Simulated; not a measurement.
# armchair BAs nanoribbon (N = 3, H/H2 edges): bands by functional and under strain, part 3 of 4

What gap, if any, does the armchair BAs nanoribbon (N = 3, H/H2 edges) have, and how does it change with the functional and under strain?

DFT PBE, plane waves, PAW; relaxation of a wire's period (the session's first sound run).

So far, band gap (eV): step 3 (the perfect wire, PBE) 0.807; step 4 (another level of theory, level LDA, cutoff 420 eV, LDA PBE) 0.796; step 5 (levels at the same atoms, level PBEsol, cutoff 420 eV, PBEsol PBE) 0.808; step 6 (levels at the same atoms, level r2SCAN, cutoff 500 eV, r2SCAN PBE) 1.02.

**7. Levels at the same atoms, level HSE06, cutoff 420 eV**

This step: DFT HSE06, plane waves, PAW; levels of a perfect wire at the PBE geometry.

The atoms stay at the PBE geometry and the functional changes. HSE06 mixes in a quarter of short-range exact exchange, which removes part of the self-interaction that closes gaps; it is dear, so the mesh is thinner and no path is run. Against the first PBE run of this kind, the mesh along the wire has 6 points against 14.

The input, input.yaml:

```yaml
crystal:
  lattice:
    - [12.489, 0.0, 0.0]
    - [0.0, 9.448, 0.0]
    - [0.0, 0.0, 5.9148176196]
  atoms:
    - { symbol: B, position: [0.381983778, 0.5, 0.995513785] }
    - { symbol: B, position: [0.666566087, 0.5, 0.984484329] }
    - { symbol: As, position: [0.385737642, 0.5, 0.32089449] }
    - { symbol: As, position: [0.65293164, 0.5, 0.334159227] }
    - { symbol: H, position: [0.717021907, 0.620772635, 0.434267455] }
    - { symbol: H, position: [0.717021907, 0.379227365, 0.434267455] }
    - { symbol: H, position: [0.280502132, 0.5, 0.44396138] }
    - { symbol: B, position: [0.512137257, 0.5, 0.509483802] }
    - { symbol: As, position: [0.517436797, 0.5, 0.834029341] }
    - { symbol: H, position: [0.297426007, 0.5, 0.901228191] }
    - { symbol: H, position: [0.713443576, 0.607588642, 0.936593367] }
    - { symbol: H, position: [0.713443576, 0.392411358, 0.936593367] }
kpoints:
  mp_grid: { grid: [1, 1, 6] }
scf:
  occupations: { method: fermi_dirac, width: 0.05 }
hamiltonian:
  xc: hse06
```

Run with:

```
$ dft run input.yaml --threads 8 --pin off --max-ram 16384MiB --backend cpu --events-out ev --progress --plain --runs-dir out
```

Numbers of over 12 decimals in the logs are rounded to 6 here.

Log:

```text
exact exchange: scf.exx.singularity resolves to wigner_seitz, which cuts the screened interaction at the faces of the exchange supercell's Wigner-Seitz cell, so that each pair interacts once, at the shortest of its separations (the periodic images that this leaves out come, for a point-like exchange hole, to about 0.004 eV on a filled level). The cut falls within the interaction's reach, and what an exchange supercel [...]
[...]
Crystal: 12 atoms, lattice volume = 697.925 Å³
[...]
Fermi energy:    -2.146193 eV
[...]
--- Band table (eV) ---
  k-point 0: bands = [... 26 lower, -5.6889, -5.6825, -5.5875, -2.7970, -1.4954]
  k-point 1: bands = [... 26 lower, -5.8750, -5.6290, -5.5753, -3.2603, -1.0621]
  k-point 2: bands = [... 26 lower, -6.2890, -5.9111, -5.2736, -3.9886, -0.4002]
  k-point 3: bands = [... 26 lower, -6.3915, -6.1922, -4.9556, -4.4657, 0.0162]
  guard bands above this table: 11 of the run's 42 bands. The solve was not asked for them (output.publish_guard_bands: true or output.eigenvalues: true publishes all)
[key lines of the parts left out:]
Free energy (F): -15133.092373 eV
```

It took 16 s on 8 threads of Intel Xeon Platinum 8488C (Sapphire Rapids), shared host; peak memory 1.6 GiB; 1.9 min of CPU time.

The gap is 1.30 eV, against 0.807 eV under PBE at the relaxed period.

**8. Side by side**

Times are for 8 threads of Intel Xeon Platinum 8488C (Sapphire Rapids), shared host. The series side by side:

```csv
no.,level,band gap (eV),time,memory (GiB)
1,LDA,0.7965,7.1 s,2.1
2,PBEsol,0.8081,7.2 s,2.1
3,r2SCAN,1.025,14 s,3.4
4,HSE06,1.302,16 s,1.6
```

**9. Two-component spinors**

This step: DFT PBE, plane waves, fully relativistic PAW; bands of a perfect wire with spin-orbit coupling.

Spin-orbit coupling mixes the spins and splits bands that cross or touch without it, so it can open or close channels. Fully relativistic datasets take the place of the scalar ones. Against the first PBE run of this kind, the mesh along the wire has 9 points against 14.

Changes to input.yaml since step 7:

```diff
@@ -19,3 +19,4 @@
 kpoints:
-  mp_grid: { grid: [1, 1, 6] }
+  mp_grid: { grid: [1, 1, 9] }
+  band_path: { path: ["Γ", Z], npoints: 50 }
 scf:
@@ -23,2 +24,6 @@
 hamiltonian:
-  xc: hse06
+  xc: pbe
+  pseudopotentials: { kind: paw_fr }
+magnetization:
+  noncollinear: true
+  spin_orbit: true
```

Log:

```text
[...]
non-collinear run that drives no moment, with spin-orbit: no starting moment large enough to seed its density (crystal.atoms[].spin), no starting occupations that ask for one, no magnetisation constraint and no magnetic field, so the semilocal B_xc is pinned to zero
Crystal: 12 atoms, lattice volume = 697.925 Å³
Basis set: ecut = 420 eV, 13629 PW (Γ)
Bands: 84, of which v1, the nominal top of the filled ones, is band 60 counted from 1 (59 counted from 0)
Symmetry: 2 space group operations + 2 with time reversal
[...]
k-points: 5 of 9 (time reversal used)
Projection manifold: j_resolved (fully-relativistic pseudo-atomic orbitals)
[...]
SCF iter   1: F=—  HF=-15134.051689 eV  |F-HF|=—  |Δ(HF+E_count)|=         —  Δρ=3.86e-2  dr2=1.38e1  dr2_m=0.00e0 (ungated)  ethr=3.10e-3  |M|=0.00e0 ∫|m|=0.00e0 μB  |m|>n=0.0e0 m-floor=0.0e0 τ_xc=0.0e0  β_m=0.30  ⟨swp⟩=7.4  Hψ=2156  notcnv=0  defer=51
[...]
spin=Noncollinear: Resta preconditioning applied to the charge; magnetization (m_x, m_y, m_z) channels mix plain (no charge-response kernel on spin).
SCF iter   2: F=—  HF=-15130.711493 eV  |F-HF|=—  |Δ(HF+E_count)|=    3.34e0  Δρ=2.25e-2  dr2=3.60e0  dr2_m=0.00e0 (ungated)  ethr=3.10e-3  |M|=0.00e0 ∫|m|=0.00e0 μB  |m|>n=0.0e0 m-floor=0.0e0 τ_xc=0.0e0  β_m=0.42  ⟨swp⟩=3.6  Hψ=707  notcnv=0  defer=76
[...]
SCF iter  10: F=-15129.444956 eV  HF=-15129.444956 eV  |F-HF|=3.85e-8  |Δ(HF+E_count)|=   3.39e-7  Δρ=2.70e-6  dr2=4.79e-8  dr2_m=0.00e0 (ungated)  ethr=1.67e-10  |M|=0.00e0 ∫|m|=0.00e0 μB  |m|>n=0.0e0 m-floor=0.0e0 τ_xc=0.0e0  ⟨swp⟩=21.8  Hψ=3179  notcnv=0
SCF 1 converged in 10 iterations: F = -15129.444956 eV  dr2 = 4.79e-8
[...]
SCF converged after 10 iterations
Magnetization: |M| = 0.0000 μB,  M = (+0.0000, +0.0000, +0.0000) μB
Absolute magnetization: 0.0000 μB (∫|m|)
  site 0: m = (+0.0000, +0.0000, +0.0000) μB, |m| = 0.0000 μB  (R = 0.49 Å)
  site 1: m = (+0.0000, +0.0000, +0.0000) μB, |m| = 0.0000 μB  (R = 0.50 Å)
  site 2: m = (+0.0000, +0.0000, +0.0000) μB, |m| = 0.0000 μB  (R = 0.62 Å)
  site 3: m = (+0.0000, +0.0000, +0.0000) μB, |m| = 0.0000 μB  (R = 0.62 Å)
  site 4: m = (+0.0000, +0.0000, +0.0000) μB, |m| = 0.0000 μB  (R = 0.62 Å)
  site 5: m = (+0.0000, +0.0000, +0.0000) μB, |m| = 0.0000 μB  (R = 0.62 Å)
  site 6: m = (+0.0000, +0.0000, +0.0000) μB, |m| = 0.0000 μB  (R = 0.62 Å)
  site 7: m = (+0.0000, +0.0000, +0.0000) μB, |m| = 0.0000 μB  (R = 0.79 Å)
  site 8: m = (+0.0000, +0.0000, +0.0000) μB, |m| = 0.0000 μB  (R = 0.79 Å)
  site 9: m = (+0.0000, +0.0000, +0.0000) μB, |m| = 0.0000 μB  (R = 0.49 Å)
  site 10: m = (+0.0000, +0.0000, +0.0000) μB, |m| = 0.0000 μB  (R = 0.50 Å)
  site 11: m = (+0.0000, +0.0000, +0.0000) μB, |m| = 0.0000 μB  (R = 0.50 Å)
Free energy (F): -15129.444956 eV
[...]
Internal energy: -15129.444891 eV  (E = F + TS)
E sigma→0 (E₀):  -15129.444924 eV
Entropy (-TS):   -0.000065 eV (-0.005 meV/atom)
Fermi energy:    -2.109516 eV
[...]
--- Band table (eV; the first three rows and the last of 5) ---
  k-point 0: bands = [... 56 lower, -4.8523, -4.8523, -2.5130, -2.5130, -1.7059, -1.7059, 0.3303, 0.3303, ... 20 higher]
  k-point 1: bands = [... 56 lower, -4.8942, -4.8499, -2.7459, -2.7457, -1.4822, -1.4821, 0.3472, 0.3488, ... 20 higher]
  k-point 2: bands = [... 56 lower, -4.8508, -4.8462, -3.1582, -3.1579, -1.0926, -1.0925, 0.3763, 0.3777, ... 20 higher]
  k-point 4: bands = [... 56 lower, -4.4582, -4.4580, -3.8986, -3.8986, -0.3919, -0.3919, 0.4024, 0.4024, ... 20 higher]
```

Elapsed: 56 s, on 8 threads; peak memory 6.5 GiB; 7.2 min of CPU time.

This step gave:

| Quantity | Value |
| --- | --- |
| band gap | 0.8071 eV |

The electronic bands at the labelled points (eV, zero at the Fermi level):

```csv
point,band 57,band 58,band 59,band 60,band 61,band 62,band 63,band 64
Γ,-2.74,-2.74,-0.40,-0.40,0.40,0.40,2.44,2.44
halfway,-2.70,-2.70,-1.15,-1.15,1.12,1.12,2.49,2.49
Z,-2.30,-2.30,-1.85,-1.85,1.78,1.78,2.46,2.46
```

The gap is 0.807 eV, against 0.807 eV under PBE at the relaxed period, with no moment.

**10. At a strained period, period over the relaxed period 1.03, k-mesh 1×1×10**

This step: DFT PBE, plane waves, PAW; relaxation at a fixed period.

The period is set to 1.03 times the relaxed one and the atoms relax within it: strain changes bond lengths and angles, which shifts the bands against each other. Against the first PBE run of this kind, the mesh along the wire has 10 points against 14.

The cell differs from the one that the last finished run ended in (c 5.915 → 6.092 Å).

The input, input.yaml:

```yaml
crystal:
  lattice:
    - [12.489, 0.0, 0.0]
    - [0.0, 9.448, 0.0]
    - [0.0, 0.0, 6.0922621481]
  atoms:
    - { symbol: B, position: [0.381983778, 0.5, 0.995513785], spin: 0.5 }
    - { symbol: B, position: [0.666566087, 0.5, 0.984484329], spin: -0.5 }
    - { symbol: As, position: [0.385737642, 0.5, 0.32089449], spin: 0.5 }
    - { symbol: As, position: [0.65293164, 0.5, 0.334159227], spin: -0.5 }
    - { symbol: H, position: [0.717021907, 0.620772635, 0.434267455] }
    - { symbol: H, position: [0.717021907, 0.379227365, 0.434267455] }
    - { symbol: H, position: [0.280502132, 0.5, 0.44396138] }
    - { symbol: B, position: [0.512137257, 0.5, 0.509483802] }
    - { symbol: As, position: [0.517436797, 0.5, 0.834029341] }
    - { symbol: H, position: [0.297426007, 0.5, 0.901228191] }
    - { symbol: H, position: [0.713443576, 0.607588642, 0.936593367] }
    - { symbol: H, position: [0.713443576, 0.392411358, 0.936593367] }
magnetization:
  spin_polarized: true
kpoints:
  mp_grid: { grid: [1, 1, 10] }
  band_path: { path: ["Γ", Z], npoints: 50 }
scf:
  occupations: { method: fermi_dirac, width: 0.05 }
hamiltonian:
  xc: pbe
relax:
  max_steps: 40
  f_tol: 0.02
output:
  stress: true
```

Log:

```text
Warning: output.stress: scf.convergence.dr2_threshold = 1e-7 eV (the SCF's general default) is looser than the 1.2e-9 eV advised for a printed stress (1e-10 eV for each atom of the cell: 12). What an SCF threshold leaves in a stress goes as its square root, and in the free energy as the threshold itself, and one threshold admits the most on a small cell: [figures from the program's tests cut] Every solve of this run  [...]
[...]
Crystal: 12 atoms, lattice volume = 718.863 Å³
Basis set: ecut = 420 eV, 14031 PW (Γ), exchange–correlation on 180×128×90 points (8 copies of the dense FFT grid, shifted against one another)
Bands: 43, of which v1, the nominal top of the filled ones, is band 30 counted from 1 (29 counted from 0)
Symmetry: 2 space group operations
[...]
k-points: 6 of 10 (time reversal used)
[...]
Starting moments: Σ|m| = 2 μB on 4 of 12 sites
[...]
SCF iter   1: F=—  HF=-15133.034548 eV  |F-HF|=—  |Δ(HF+E_count)|=         —  Δρ=2.13e-2 (↑2.13e-2 ↓2.08e-2)  dr2=1.27e1  dr2_m=6.83e-1  M=0.126 μB ∫|m|=0.371 μB  β_m=0.30  ethr=3.10e-3  ⟨swp⟩=6.6  Hψ=2358  notcnv=0  defer=22
[...]
spin=Collinear: LDOS preconditioning applied to the charge; magnetization (m = ρ↑ − ρ↓) channel mixes plain (no charge-response kernel on spin).
SCF iter   2: F=—  HF=-15130.041527 eV  |F-HF|=—  |Δ(HF+E_count)|=    2.99e0  Δρ=1.29e-2 (↑1.29e-2 ↓1.29e-2)  dr2=3.35e0  dr2_m=3.45e-1  M=0.003 μB ∫|m|=0.254 μB  β_m=0.30  ethr=3.10e-3  ⟨swp⟩=3.0  Hψ=889  notcnv=0  defer=88
[...]
SCF iter  15: F=-15128.973637 eV  HF=-15128.973637 eV  |F-HF|=6.02e-9  |Δ(HF+E_count)|=   4.31e-8  Δρ=6.45e-7 (↑6.45e-7 ↓5.39e-7)  dr2=9.74e-9  dr2_m=1.59e-9  M=0.000 μB ∫|m|=0.000 μB  ethr=2.26e-11  ⟨swp⟩=3.0  Hψ=1034  notcnv=0
[...]
SCF 1 converged in 15 iterations: F = -15128.973637 eV  dr2 = 9.74e-9
[...]
relax step   1: F+E_penalty+E_count = -15128.97363661 eV  Δ(F+E_penalty+E_count) = +0.000e0 eV  max|allowed force component| = 2.983e-1 eV/Å  Δτ_max = 0.0000 Å  (15 SCF iters, dr2 threshold 1.00e-5 eV, accepted)
[...]
SCF iter   9: F=-15129.016595 eV  HF=-15129.016595 eV  |F-HF|=4.00e-10  |Δ(HF+E_count)|=   1.57e-8  Δρ=4.29e-7 (↑4.06e-7 ↓4.29e-7)  dr2=2.22e-9  dr2_m=7.71e-10  M=0.000 μB ∫|m|=0.000 μB  ethr=2.35e-11  ⟨swp⟩=1.0  Hψ=1320  notcnv=0
[...]
SCF 2 converged in 9 iterations: F = -15129.016595 eV  dr2 = 2.22e-9
relax step   2: F+E_penalty+E_count = -15129.01659471 eV  Δ(F+E_penalty+E_count) = -4.296e-2 eV  max|allowed force component| = 2.355e-1 eV/Å  Δτ_max = 0.0622 Å  (9 SCF iters, dr2 threshold 5.56e-6 eV, accepted)
SCF iter   1: F=—  HF=-15129.025767 eV  |F-HF|=—  |Δ(HF+E_count)|=         —  Δρ=7.56e-4 (↑7.47e-4 ↓7.56e-4)  dr2=1.27e-2  dr2_m=3.01e-4  M=0.000 μB ∫|m|=0.006 μB  β_m=0.30  ethr=1.63e-4  ⟨swp⟩=3.4  Hψ=1062  notcnv=0  defer=72
[...]
SCF iter   8: F=-15129.023023 eV  HF=-15129.023023 eV  |F-HF|=1.92e-9  |Δ(HF+E_count)|=   2.77e-8  Δρ=5.97e-7 (↑5.97e-7 ↓5.94e-7)  dr2=7.36e-9  dr2_m=1.54e-9  M=0.000 μB ∫|m|=0.000 μB  ethr=7.14e-11  ⟨swp⟩=1.0  Hψ=1181  notcnv=0
[...]
SCF 3 converged in 8 iterations: F = -15129.023023 eV  dr2 = 7.36e-9
relax step   3: F+E_penalty+E_count = -15129.02302271 eV  Δ(F+E_penalty+E_count) = -6.428e-3 eV  max|allowed force component| = 6.495e-2 eV/Å  Δτ_max = 0.0376 Å  (8 SCF iters, dr2 threshold 3.47e-6 eV, accepted)
SCF iter   1: F=—  HF=-15129.023529 eV  |F-HF|=—  |Δ(HF+E_count)|=         —  Δρ=1.95e-4 (↑1.95e-4 ↓1.92e-4)  dr2=7.21e-4  dr2_m=1.77e-5  M=-0.000 μB ∫|m|=0.001 μB  β_m=0.30  ethr=1.61e-5  ⟨swp⟩=2.1  Hψ=973  notcnv=0  defer=72
[...]
SCF iter   9: F=-15129.023437 eV  HF=-15129.023437 eV  |F-HF|=1.82e-11  |Δ(HF+E_count)|=  7.09e-11  Δρ=5.53e-8 (↑5.15e-8 ↓5.53e-8)  dr2=2.06e-11  dr2_m=1.45e-11  M=0.000 μB ∫|m|=0.000 μB  ethr=1.00e-12  ⟨swp⟩=1.0  Hψ=1155  notcnv=0
[...]
SCF 4 converged in 9 iterations: F = -15129.023437 eV  dr2 = 2.06e-11
relax step   4: F+E_penalty+E_count = -15129.02343703 eV  Δ(F+E_penalty+E_count) = -4.143e-4 eV  max|allowed force component| = 1.191e-2 eV/Å  Δτ_max = 0.0077 Å  (9 SCF iters, accepted)
[...]
the band table was solved once a step of the walk had ended and its energy, with any forces and stress, was formed, with the checks that follow a solve (3378 applications of the Hamiltonian). They found nothing against the state; the energy, forces and stress were not computed again (output.eigenvalues in the input reference)
[...]
SCF converged after 9 iterations
Magnetization: 0.0000 μB (30.0000 up, 30.0000 down)
Absolute magnetization: 0.0000 μB (∫|ρ↑−ρ↓|, with the PAW one-centre terms)
[...]
Per-site moments (μB) at R_I (Å): [(1.8100624473608575e-7, 0.492880), (1.8127399244130365e-7, 0.497624), (-6.774135955471373e-8, 0.620300), (-2.1911679416035397e-8, 0.624922), (-8.9236513377079e-8, 0.624922), (-8.92365133833722e-8, 0.624922), (-1.223079770270093e-7, 0.620300), (4.245518694184536e-7, 0.799477), (-4.3442755010936695e-7, 0.801755), (-5.232276437542258e-8, 0.492880), (-3.428719217398922e-8, 0.497624), (-3.428719214649836e-8, 0.497624)]
Free energy (F): -15129.023437 eV
[...]
Internal energy: -15129.023367 eV  (E = F + TS)
E sigma→0 (E₀):  -15129.023402 eV
Entropy (-TS):   -0.000070 eV (-0.006 meV/atom)
Fermi energy:    -2.228444 eV
[...]
--- Forces (eV/Å), atoms counted from 1 ---
  atom   1  B     -0.00721262    -0.00000000     0.00145973
  atom   2  B     -0.00455916     0.00000000    -0.00288415
  atom   3  As    -0.00847310     0.00000000    -0.00442998
  atom   4  As     0.00469294     0.00000000    -0.00622713
  atom   5  H      0.00398435    -0.00449074     0.00336608
  atom   6  H      0.00398435     0.00449074     0.00336608
  atom   7  H     -0.00184409    -0.00000000     0.00133538
  atom   8  B      0.00177761    -0.00000000     0.00599134
  atom   9  As     0.01190616     0.00000000    -0.00755914
  atom  10  H     -0.00155548     0.00000000    -0.00160843
  atom  11  H     -0.00134986    -0.00194648     0.00359523
  atom  12  H     -0.00134986     0.00194648     0.00359523
  max |Σ_I F_I| component: 1.27e-6 eV/Å
--- Stress (GPa, compression-positive) ---
        0.013222      -0.000000       0.005261
       -0.000000       0.006019       0.000000
        0.005262       0.000000      -0.653612
  P = ⅓ Tr σ = -0.2115 GPa (-2.115 kbar)
--- Band table (eV; the first three rows and the last of 12) ---
  k-point 0 ↑: bands = [... 26 lower, -5.1348, -5.0418, -4.8980, -2.6232, -1.8338, 0.3113, 0.8345, 0.8648, ... 9 higher]
  k-point 1 ↑: bands = [... 26 lower, -5.1979, -5.0102, -4.9191, -2.8187, -1.6359, 0.3100, 0.8459, 0.8623, ... 9 higher]
  k-point 2 ↑: bands = [... 26 lower, -5.3767, -5.0003, -4.9180, -3.1744, -1.2732, 0.2872, 0.8154, 0.8243, ... 9 higher]
  k-point 5 ↓: bands = [... 26 lower, -5.7270, -5.4863, -4.4793, -4.0122, -0.3988, 0.1369, 0.2900, 0.4413, ... 9 higher]
--- Relaxed structure (4 steps of the walk, 4 accepted, 0 SCFs on fresh bases) ---
  F+E_penalty+E_count = -15129.02343703 eV   max|allowed force component| = 1.191e-2 eV/Å
  atoms:
    - { symbol: B, position: [0.385164, 0.500000, 0.999473] }
    - { symbol: B, position: [0.664987, 0.500000, 0.987734] }
    - { symbol: As, position: [0.388653, 0.500000, 0.318717] }
    - { symbol: As, position: [0.650349, 0.500000, 0.331289] }
    - { symbol: H, position: [0.716066, 0.620813, 0.423940] }
    - { symbol: H, position: [0.716066, 0.379187, 0.423940] }
    - { symbol: H, position: [0.280848, 0.500000, 0.428649] }
    - { symbol: B, position: [0.511641, 0.500000, 0.512730] }
    - { symbol: As, position: [0.517547, 0.500000, 0.831734] }
    - { symbol: H, position: [0.298716, 0.500000, 0.915450] }
    - { symbol: H, position: [0.712807, 0.607611, 0.945909] }
    - { symbol: H, position: [0.712807, 0.392389, 0.945909] }
```

Wall time 27 s (8 threads); peak memory 2.8 GiB.

Step by step:

```csv
step,energy less that of the first step (eV),largest force component (eV/Å)
1,0.0000,0.2983
2,-0.0430,0.2355
3,-0.0494,0.0650
4,-0.0498,0.0119
```

Forces are held to the 2 operations that the run works with; a distortion that breaks them can't arise in this run.

The atoms that moved most (Å):

```csv
atom,dx,dy,dz,length
H7,0.004,0.000,-0.093,0.093
H10,0.016,0.000,0.087,0.088
H6,-0.012,0.000,-0.063,0.064
H5,-0.012,0.000,-0.063,0.064
H11,-0.008,0.000,0.057,0.057
H12,-0.008,0.000,0.057,0.057
B1,0.040,0.000,0.024,0.046
As3,0.036,0.000,-0.013,0.039
```

Final coordinates:

```xyz
12
Lattice="12.4890 0.0000 0.0000 0.0000 9.4480 0.0000 0.0000 0.0000 6.0923" Properties=species:S:1:pos:R:3
B     4.8103    4.7240    6.0891
B     8.3050    4.7240    6.0175
As    4.8539    4.7240    1.9417
As    8.1222    4.7240    2.0183
H     8.9430    5.8654    2.5828
H     8.9430    3.5826    2.5828
H     3.5075    4.7240    2.6114
B     6.3899    4.7240    3.1237
As    6.4636    4.7240    5.0671
H     3.7307    4.7240    5.5772
H     8.9022    5.7407    5.7627
H     8.9022    3.7073    5.7627
```

This step gave:

```
band gap : 0.789 eV
```

The electronic bands at the labelled points (eV, zero at the Fermi level):

```csv
point,up 29,up 30,up 31,up 32,down 29,down 30,down 31,down 32
Γ,-2.67,-0.39,0.39,2.54,-2.67,-0.39,0.39,2.54
halfway,-2.62,-1.13,1.14,2.51,-2.62,-1.13,1.14,2.51
Z,-2.25,-1.78,1.83,2.37,-2.25,-1.78,1.83,2.37
```

The gap is 0.789 eV, against 0.807 eV under PBE at the relaxed period, with no moment.

(Part 3 of 4 ends here.)

[Logs are printed without paths, hosts, clocks, repeated set-up lines and the standing remarks that a program may print on its own settings, such as how far it seeks lower states.]

[Hosts, paths, dates, database ids (printed as entryN), source tags and the programs' standing remarks are cut or masked in the printed files.]
